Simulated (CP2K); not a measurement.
# Inner-shell spectrum of borane carbonyl, part 2 of 2

Where do the core excitations of borane carbonyl lie (C K and B K edges), and which settings decide that?

CP2K 2026.2; core excitations of borane carbonyl by linear-response TDDFT with core-valence separation.

So far. Step 2 (Geometry): The optimisation converged. Bond lengths (Å): B1–C2 1.501, C2–O3 1.148, B–H 1.212. Step 4 (GW2X correction, C K edge): Against PBEh(45%) in aug-cc-pVTZ, the leading line moves by +6.20 eV, to 288.68 eV.

### 6. GW2X correction, B K edge

Level of this step: core excitations by linear-response TDDFT with core-valence separation, all-electron GAPW, PBEh(45%), GW2X correction of the core level (CP2K).

Changed: GW2X switched on. The orbitals of the earlier run with this functional and basis are copied in, so most of the SCF is skipped.

run.inp reads:

```
&GLOBAL
  PROJECT mol
  RUN_TYPE ENERGY
  PRINT_LEVEL LOW
  PREFERRED_DIAG_LIBRARY SCALAPACK
&END GLOBAL
&FORCE_EVAL
  &DFT
    BASIS_SET_FILE_NAME EMSL_BASIS_SETS
    POTENTIAL_FILE_NAME POTENTIAL
    AUTO_BASIS RI_XAS MEDIUM
    CHARGE 0
    &MGRID
      CUTOFF 300
      REL_CUTOFF 50
      NGRIDS 5
    &END MGRID
    &QS
      METHOD GAPW
    &END QS
    &POISSON
      PERIODIC NONE
      PSOLVER WAVELET
    &END POISSON
    &SCF
      SCF_GUESS RESTART
      EPS_SCF 1.0E-07
      MAX_SCF 60
    &END SCF
    &XC
      &XC_FUNCTIONAL
        &HYB_GGA_XC_PBEH
          _BETA 0.45
        &END HYB_GGA_XC_PBEH
      &END XC_FUNCTIONAL
      &HF
        FRACTION 0.45
        &MEMORY
          MAX_MEMORY 3600
        &END MEMORY
      &END HF
    &END XC
    &XAS_TDP
      &DONOR_STATES
        DEFINE_EXCITED BY_INDEX
        ATOM_LIST 1
        STATE_TYPES 1s
        N_SEARCH 3
        LOCALIZE
      &END DONOR_STATES
      TAMM_DANCOFF T
      N_EXCITED 30
      GRID B 150 200
      &KERNEL
        RI_REGION 3
        &XC_FUNCTIONAL
          &HYB_GGA_XC_PBEH
            _BETA 0.45
          &END HYB_GGA_XC_PBEH
        &END XC_FUNCTIONAL
        &EXACT_EXCHANGE
          FRACTION 0.45
        &END EXACT_EXCHANGE
      &END KERNEL
      &GW2X
      &END GW2X
    &END XAS_TDP
    &LOCALIZE
    &END LOCALIZE
  &END DFT
  &SUBSYS
    &CELL
      ABC 11 11 11
      PERIODIC NONE
    &END CELL
    &TOPOLOGY
      &CENTER_COORDINATES
      &END CENTER_COORDINATES
    &END TOPOLOGY
    &COORD
      B    -0.531540   -0.000745   -0.001176
      C     0.969393   -0.001435    0.006629
      O     2.117480    0.000329    0.008759
      H    -0.847609   -0.903590   -0.746041
      H    -0.863554   -0.188887    1.149302
      H    -0.844170    1.094328   -0.417472
    &END COORD
    &KIND B
      BASIS_SET aug-cc-pVTZ
      POTENTIAL ALL
    &END KIND
    &KIND C
      BASIS_SET aug-cc-pVTZ
      POTENTIAL ALL
    &END KIND
    &KIND O
      BASIS_SET aug-cc-pVTZ
      POTENTIAL ALL
    &END KIND
    &KIND H
      BASIS_SET aug-cc-pVTZ
      POTENTIAL ALL
    &END KIND
  &END SUBSYS
&END FORCE_EVAL
```

Command:

```console
$ OMP_NUM_THREADS=2 cp2k.psmp -i run.inp -o run.out
```

Numbers of over 12 decimals in the logs are rounded to 6 here.

What it wrote:

```text
 [... SCF ...]
 Total energy:                                              -139.853822
 [...]
  # Start of calculations for donor state of type 1s for atom   1 of kind B
    The following localized MO(s) have been associated with the donor state(s)
    based on the overlap with the components of a minimal STO basis:
                                             Spin   MO index     overlap(sum)
                                                1          3          0.99979
[...]
4                       -0.000001
      Final GW2X shift for this donor MO (eV):   5.778729
    Calculations done:
    First singlet XAS excitation energy (eV):                190.689825
    Ionization potentials for XPS (GW2X):                    195.280540
  !===========================================================================!
  !     End of TDDFPT driven X-rays absorption spectroscopy calculations      !
  !===========================================================================!
 ENERGY| Total FORCE_EVAL ( QS ) energy [hartree]           -139.177079
```

It took 27 s on 2 threads of Arm Neoverse V2, shared host; peak memory 2.5 GiB; 46 s of CPU time.

The closing ENERGY line (-139.177 Ha) differs from the SCF total energy (-139.854 Ha); it is printed after the GW2X step and isn't used here.

Against PBEh(45%) in aug-cc-pVTZ, the leading line moves by +5.78 eV, to 194.36 eV.

| atom | GW2X shift (eV) | core ionisation energy (eV) | leading line (eV) | term value (eV) |
| --- | --- | --- | --- | --- |
| B1 | 5.78 | 195.28 | 194.36 | 0.92 |

### 7. Another functional, C K edge

Changed: functional from PBEh(45%) to PBE0.

run.inp reads:

```
&GLOBAL
  PROJECT mol
  RUN_TYPE ENERGY
  PRINT_LEVEL LOW
  PREFERRED_DIAG_LIBRARY SCALAPACK
&END GLOBAL
&FORCE_EVAL
  &DFT
    BASIS_SET_FILE_NAME EMSL_BASIS_SETS
    POTENTIAL_FILE_NAME POTENTIAL
    AUTO_BASIS RI_XAS MEDIUM
    CHARGE 0
    &MGRID
      CUTOFF 300
      REL_CUTOFF 50
      NGRIDS 5
    &END MGRID
    &QS
      METHOD GAPW
    &END QS
    &POISSON
      PERIODIC NONE
      PSOLVER WAVELET
    &END POISSON
    &SCF
      SCF_GUESS ATOMIC
      EPS_SCF 1.0E-07
      MAX_SCF 60
    &END SCF
    &XC
      &XC_FUNCTIONAL
        &HYB_GGA_XC_PBEH
        &END HYB_GGA_XC_PBEH
      &END XC_FUNCTIONAL
      &HF
        FRACTION 0.25
        &MEMORY
          MAX_MEMORY 3600
        &END MEMORY
      &END HF
    &END XC
    &XAS_TDP
      &DONOR_STATES
        DEFINE_EXCITED BY_INDEX
        ATOM_LIST 2
        STATE_TYPES 1s
        N_SEARCH 3
        LOCALIZE
      &END DONOR_STATES
      TAMM_DANCOFF T
      N_EXCITED 30
      GRID C 150 200
      &KERNEL
        RI_REGION 3
        &XC_FUNCTIONAL
          &HYB_GGA_XC_PBEH
          &END HYB_GGA_XC_PBEH
        &END XC_FUNCTIONAL
        &EXACT_EXCHANGE
          FRACTION 0.25
        &END EXACT_EXCHANGE
      &END KERNEL
    &END XAS_TDP
    &LOCALIZE
    &END LOCALIZE
  &END DFT
  &SUBSYS
    &CELL
      ABC 11 11 11
      PERIODIC NONE
    &END CELL
    &TOPOLOGY
      &CENTER_COORDINATES
      &END CENTER_COORDINATES
    &END TOPOLOGY
    &COORD
      B    -0.531540   -0.000745   -0.001176
      C     0.969393   -0.001435    0.006629
      O     2.117480    0.000329    0.008759
      H    -0.847609   -0.903590   -0.746041
      H    -0.863554   -0.188887    1.149302
      H    -0.844170    1.094328   -0.417472
    &END COORD
    &KIND B
      BASIS_SET aug-cc-pVTZ
      POTENTIAL ALL
    &END KIND
    &KIND C
      BASIS_SET aug-cc-pVTZ
      POTENTIAL ALL
    &END KIND
    &KIND O
      BASIS_SET aug-cc-pVTZ
      POTENTIAL ALL
    &END KIND
    &KIND H
      BASIS_SET aug-cc-pVTZ
      POTENTIAL ALL
    &END KIND
  &END SUBSYS
&END FORCE_EVAL
```

What it wrote:

```text
 [... SCF ...]
 Total energy:                                              -139.849290
 [...]
  # Start of calculations for donor state of type 1s for atom   2 of kind C
    The following localized MO(s) have been associated with the donor state(s)
    based on the overlap with the components of a minimal STO basis:
                                             Spin   MO index     overlap(sum)
                                                1          2          1.01446
    The next best overlap for spin 1 is 0.00000 for MO with index    1
    Mulliken population analysis retricted to the associated MO(s) yields:
                                                  Spin  MO index     charge
                                                     1         2      1.017
    Calculations done:
    First singlet XAS excitation energy (eV):                277.642133
  !===========================================================================!
  !     End of TDDFPT driven X-rays absorption spectroscopy calculations      !
  !===========================================================================!
 ENERGY| Total FORCE_EVAL ( QS ) energy [hartree]           -139.849290
```

Wall time 51 s (2 threads); peak memory 2.3 GiB; 91 s of CPU time.

Against PBEh(45%) in aug-cc-pVTZ, the leading line moves by -4.84 eV, to 277.64 eV; the strength of C2's goes from 0.1637 to 0.1339. The next line of C2 over the strength cut lies 6.01 eV higher, against 7.38.

### 8. Another basis, C K edge

Changed: basis from aug-cc-pVTZ to 6-311G**.

run.inp reads:

```
&GLOBAL
  PROJECT mol
  RUN_TYPE ENERGY
  PRINT_LEVEL LOW
  PREFERRED_DIAG_LIBRARY SCALAPACK
&END GLOBAL
&FORCE_EVAL
  &DFT
    BASIS_SET_FILE_NAME EMSL_BASIS_SETS
    POTENTIAL_FILE_NAME POTENTIAL
    AUTO_BASIS RI_XAS MEDIUM
    CHARGE 0
    &MGRID
      CUTOFF 300
      REL_CUTOFF 50
      NGRIDS 5
    &END MGRID
    &QS
      METHOD GAPW
    &END QS
    &POISSON
      PERIODIC NONE
      PSOLVER WAVELET
    &END POISSON
    &SCF
      SCF_GUESS ATOMIC
      EPS_SCF 1.0E-07
      MAX_SCF 60
    &END SCF
    &XC
      &XC_FUNCTIONAL
        &HYB_GGA_XC_PBEH
          _BETA 0.45
        &END HYB_GGA_XC_PBEH
      &END XC_FUNCTIONAL
      &HF
        FRACTION 0.45
        &MEMORY
          MAX_MEMORY 3600
        &END MEMORY
      &END HF
    &END XC
    &XAS_TDP
      &DONOR_STATES
        DEFINE_EXCITED BY_INDEX
        ATOM_LIST 2
        STATE_TYPES 1s
        N_SEARCH 3
        LOCALIZE
      &END DONOR_STATES
      TAMM_DANCOFF T
      N_EXCITED 30
      GRID C 150 200
      &KERNEL
        RI_REGION 3
        &XC_FUNCTIONAL
          &HYB_GGA_XC_PBEH
            _BETA 0.45
          &END HYB_GGA_XC_PBEH
        &END XC_FUNCTIONAL
        &EXACT_EXCHANGE
          FRACTION 0.45
        &END EXACT_EXCHANGE
      &END KERNEL
    &END XAS_TDP
    &LOCALIZE
    &END LOCALIZE
  &END DFT
  &SUBSYS
    &CELL
      ABC 11 11 11
      PERIODIC NONE
    &END CELL
    &TOPOLOGY
      &CENTER_COORDINATES
      &END CENTER_COORDINATES
    &END TOPOLOGY
    &COORD
      B    -0.531540   -0.000745   -0.001176
      C     0.969393   -0.001435    0.006629
      O     2.117480    0.000329    0.008759
      H    -0.847609   -0.903590   -0.746041
      H    -0.863554   -0.188887    1.149302
      H    -0.844170    1.094328   -0.417472
    &END COORD
    &KIND B
      BASIS_SET 6-311G**
      POTENTIAL ALL
    &END KIND
    &KIND C
      BASIS_SET 6-311G**
      POTENTIAL ALL
    &END KIND
    &KIND O
      BASIS_SET 6-311G**
      POTENTIAL ALL
    &END KIND
    &KIND H
      BASIS_SET 6-311G**
      POTENTIAL ALL
    &END KIND
  &END SUBSYS
&END FORCE_EVAL
```

What it wrote:

```text
 [... SCF ...]
 Total energy:                                              -139.837631
 [...]
  # Start of calculations for donor state of type 1s for atom   2 of kind C
    The following localized MO(s) have been associated with the donor state(s)
    based on the overlap with the components of a minimal STO basis:
                                             Spin   MO index     overlap(sum)
                                                1          2          1.00065
    The next best overlap for spin 1 is 0.00000 for MO with index    1
    Mulliken population analysis retricted to the associated MO(s) yields:
                                                  Spin  MO index     charge
                                                     1         2      1.001
    Calculations done:
    First singlet XAS excitation energy (eV):                282.527993
  !===========================================================================!
  !     End of TDDFPT driven X-rays absorption spectroscopy calculations      !
  !===========================================================================!
 ENERGY| Total FORCE_EVAL ( QS ) energy [hartree]           -139.837631
```

Wall time 16 s (2 threads); peak memory 1 GiB.

Against PBEh(45%) in aug-cc-pVTZ, the leading line moves by +0.05 eV, to 282.53 eV. The next line of C2 over the strength cut lies 7.32 eV higher, against 7.38.

| atom | energy (eV) | states | strength, one atom |
| --- | --- | --- | --- |
| C2 (bonded to B and O) | 282.53 | 2 | 0.1630 |
|  | 289.85 | 1 | 0.0024 |
|  | 291.81 | 1 | 0.0022 |
|  | 292.54 | 1 | 0.0034 |

### 9. Another basis, B K edge

Changed: basis from aug-cc-pVTZ to aug-pc-1.

run.inp reads:

```
&GLOBAL
  PROJECT mol
  RUN_TYPE ENERGY
  PRINT_LEVEL LOW
  PREFERRED_DIAG_LIBRARY SCALAPACK
&END GLOBAL
&FORCE_EVAL
  &DFT
    BASIS_SET_FILE_NAME EMSL_BASIS_SETS
    POTENTIAL_FILE_NAME POTENTIAL
    AUTO_BASIS RI_XAS MEDIUM
    CHARGE 0
    &MGRID
      CUTOFF 300
      REL_CUTOFF 50
      NGRIDS 5
    &END MGRID
    &QS
      METHOD GAPW
    &END QS
    &POISSON
      PERIODIC NONE
      PSOLVER WAVELET
    &END POISSON
    &SCF
      SCF_GUESS ATOMIC
      EPS_SCF 1.0E-07
      MAX_SCF 60
    &END SCF
    &XC
      &XC_FUNCTIONAL
        &HYB_GGA_XC_PBEH
          _BETA 0.45
        &END HYB_GGA_XC_PBEH
      &END XC_FUNCTIONAL
      &HF
        FRACTION 0.45
        &MEMORY
          MAX_MEMORY 3600
        &END MEMORY
      &END HF
    &END XC
    &XAS_TDP
      &DONOR_STATES
        DEFINE_EXCITED BY_INDEX
        ATOM_LIST 1
        STATE_TYPES 1s
        N_SEARCH 3
        LOCALIZE
      &END DONOR_STATES
      TAMM_DANCOFF T
      N_EXCITED 30
      GRID B 150 200
      &KERNEL
        RI_REGION 3
        &XC_FUNCTIONAL
          &HYB_GGA_XC_PBEH
            _BETA 0.45
          &END HYB_GGA_XC_PBEH
        &END XC_FUNCTIONAL
        &EXACT_EXCHANGE
          FRACTION 0.45
        &END EXACT_EXCHANGE
      &END KERNEL
    &END XAS_TDP
    &LOCALIZE
    &END LOCALIZE
  &END DFT
  &SUBSYS
    &CELL
      ABC 11 11 11
      PERIODIC NONE
    &END CELL
    &TOPOLOGY
      &CENTER_COORDINATES
      &END CENTER_COORDINATES
    &END TOPOLOGY
    &COORD
      B    -0.531540   -0.000745   -0.001176
      C     0.969393   -0.001435    0.006629
      O     2.117480    0.000329    0.008759
      H    -0.847609   -0.903590   -0.746041
      H    -0.863554   -0.188887    1.149302
      H    -0.844170    1.094328   -0.417472
    &END COORD
    &KIND B
      BASIS_SET aug-pc-1
      POTENTIAL ALL
    &END KIND
    &KIND C
      BASIS_SET aug-pc-1
      POTENTIAL ALL
    &END KIND
    &KIND O
      BASIS_SET aug-pc-1
      POTENTIAL ALL
    &END KIND
    &KIND H
      BASIS_SET aug-pc-1
      POTENTIAL ALL
    &END KIND
  &END SUBSYS
&END FORCE_EVAL
```

What it wrote:

```text
 [... SCF ...]
 Total energy:                                              -139.781834
 [...]
  # Start of calculations for donor state of type 1s for atom   1 of kind B
    The following localized MO(s) have been associated with the donor state(s)
    based on the overlap with the components of a minimal STO basis:
                                             Spin   MO index     overlap(sum)
                                                1          3          0.99395
    The next best overlap for spin 1 is 0.00000 for MO with index    1
    Mulliken population analysis retricted to the associated MO(s) yields:
                                                  Spin  MO index     charge
                                                     1         3      0.994
    Calculations done:
    First singlet XAS excitation energy (eV):                184.976751
  !===========================================================================!
  !     End of TDDFPT driven X-rays absorption spectroscopy calculations      !
  !===========================================================================!
 ENERGY| Total FORCE_EVAL ( QS ) energy [hartree]           -139.781834
```

Wall time 22 s (2 threads); peak memory 1.1 GiB; 37 s of CPU time.

Against PBEh(45%) in aug-cc-pVTZ, the leading line moves by +0.02 eV, to 188.60 eV.

| atom | energy (eV) | states | strength, one atom |
| --- | --- | --- | --- |
| B1 (bonded to C and 3 H) | 188.60 | 2 | 0.0206 |
|  | 189.02 | 1 | 0.0253 |
|  | 189.26 | 2 | 0.0222 |
|  | 190.22 | 1 | 0.0028 |

### 10. Another basis, C K edge

Changed: basis from aug-cc-pVTZ to 6-31G*.

run.inp reads:

```
&GLOBAL
  PROJECT mol
  RUN_TYPE ENERGY
  PRINT_LEVEL LOW
  PREFERRED_DIAG_LIBRARY SCALAPACK
&END GLOBAL
&FORCE_EVAL
  &DFT
    BASIS_SET_FILE_NAME EMSL_BASIS_SETS
    POTENTIAL_FILE_NAME POTENTIAL
    AUTO_BASIS RI_XAS MEDIUM
    CHARGE 0
    &MGRID
      CUTOFF 300
      REL_CUTOFF 50
      NGRIDS 5
    &END MGRID
    &QS
      METHOD GAPW
    &END QS
    &POISSON
      PERIODIC NONE
      PSOLVER WAVELET
    &END POISSON
    &SCF
      SCF_GUESS ATOMIC
      EPS_SCF 1.0E-07
      MAX_SCF 60
    &END SCF
    &XC
      &XC_FUNCTIONAL
        &HYB_GGA_XC_PBEH
          _BETA 0.45
        &END HYB_GGA_XC_PBEH
      &END XC_FUNCTIONAL
      &HF
        FRACTION 0.45
        &MEMORY
          MAX_MEMORY 3600
        &END MEMORY
      &END HF
    &END XC
    &XAS_TDP
      &DONOR_STATES
        DEFINE_EXCITED BY_INDEX
        ATOM_LIST 2
        STATE_TYPES 1s
        N_SEARCH 3
        LOCALIZE
      &END DONOR_STATES
      TAMM_DANCOFF T
      N_EXCITED 30
      GRID C 150 200
      &KERNEL
        RI_REGION 3
        &XC_FUNCTIONAL
          &HYB_GGA_XC_PBEH
            _BETA 0.45
          &END HYB_GGA_XC_PBEH
        &END XC_FUNCTIONAL
        &EXACT_EXCHANGE
          FRACTION 0.45
        &END EXACT_EXCHANGE
      &END KERNEL
    &END XAS_TDP
    &LOCALIZE
    &END LOCALIZE
  &END DFT
  &SUBSYS
    &CELL
      ABC 11 11 11
      PERIODIC NONE
    &END CELL
    &TOPOLOGY
      &CENTER_COORDINATES
      &END CENTER_COORDINATES
    &END TOPOLOGY
    &COORD
      B    -0.531540   -0.000745   -0.001176
      C     0.969393   -0.001435    0.006629
      O     2.117480    0.000329    0.008759
      H    -0.847609   -0.903590   -0.746041
      H    -0.863554   -0.188887    1.149302
      H    -0.844170    1.094328   -0.417472
    &END COORD
    &KIND B
      BASIS_SET 6-31G*
      POTENTIAL ALL
    &END KIND
    &KIND C
      BASIS_SET 6-31G*
      POTENTIAL ALL
    &END KIND
    &KIND O
      BASIS_SET 6-31G*
      POTENTIAL ALL
    &END KIND
    &KIND H
      BASIS_SET 6-31G*
      POTENTIAL ALL
    &END KIND
  &END SUBSYS
&END FORCE_EVAL
```

What it wrote:

```text
 [... SCF ...]
 Total energy:                                              -139.799811
 [...]
  # Start of calculations for donor state of type 1s for atom   2 of kind C
    The following localized MO(s) have been associated with the donor state(s)
    based on the overlap with the components of a minimal STO basis:
                                             Spin   MO index     overlap(sum)
                                                1          2          1.00037
    The next best overlap for spin 1 is 0.00000 for MO with index    1
    Mulliken population analysis retricted to the associated MO(s) yields:
                                                  Spin  MO index     charge
                                                     1         2      1.001
    Calculations done:
    First singlet XAS excitation energy (eV):                282.908677
  !===========================================================================!
  !     End of TDDFPT driven X-rays absorption spectroscopy calculations      !
  !===========================================================================!
 ENERGY| Total FORCE_EVAL ( QS ) energy [hartree]           -139.799811
```

It took 16 s on 2 threads; peak memory 0.98 GiB; 25 s of CPU time.

Against PBEh(45%) in aug-cc-pVTZ, the leading line moves by +0.43 eV, to 282.91 eV. The next line of C2 over the strength cut lies 8.27 eV higher, against 7.38.

| atom | energy (eV) | states | strength, one atom |
| --- | --- | --- | --- |
| C2 (bonded to B and O) | 282.91 | 2 | 0.1577 |
|  | 291.18 | 1 | 0.0032 |
|  | 292.82 | 1 | 0.0054 |
|  | 294.10 | 1 | 0.0061 |

### 11. The C K edge level by level

| level | exact exchange (%) | C2 (eV) |
| --- | --- | --- |
| PBE0 | 25 | 277.64 |
| PBEh(45%) | 45 | 282.48 |
| PBEh(45%) + GW2X | 45 | 288.68 |

Leading lines.

### 12. The B K edge level by level

| level | exact exchange (%) | B1 (eV) |
| --- | --- | --- |
| PBEh(45%) | 45 | 188.58 |
| PBEh(45%) + GW2X | 45 | 194.36 |

Leading lines.

### 13. Results

| Quantity | Value |
| --- | --- |
| C 1s ionisation energy, PBEh(45%) + GW2X | C2 296.94 eV |
| B 1s ionisation energy, PBEh(45%) + GW2X | B1 195.28 eV |
| C K edge, leading lines, PBEh(45%) + GW2X | C2 288.68 eV |
| B K edge, leading lines, PBEh(45%) + GW2X | B1 194.36 eV |

At the C K edge the leading line of C2 moves from 277.6 eV (PBE0) to 282.5 eV (PBEh(45%)); with GW2X it lies at 288.7 eV (PBEh(45%)). Not shown: PBE at the B K edge, which gave a spurious low root or one that runs against the share of exact exchange. Lines are vertical, at one geometry, with no vibrational structure. GW2X ionisation energies and lines can be off by 1 to 2 eV either way, and a good line position may hide errors that cancel. These values hold no scalar relativity, about 0.1 eV for C 1s. Rydberg lines, and the discretised continuum above threshold, depend on the basis and the box.

[Banner, clock and machine lines of the logs are left out without a mark of their own.]

[Logs are printed without paths, hosts, clocks, repeated set-up lines and the standing remarks that a program may print on its own settings, such as how far it seeks lower states.]

[Hosts, paths, dates, database ids (printed as entryN), source tags and the programs' standing remarks are cut or masked in the printed files.]
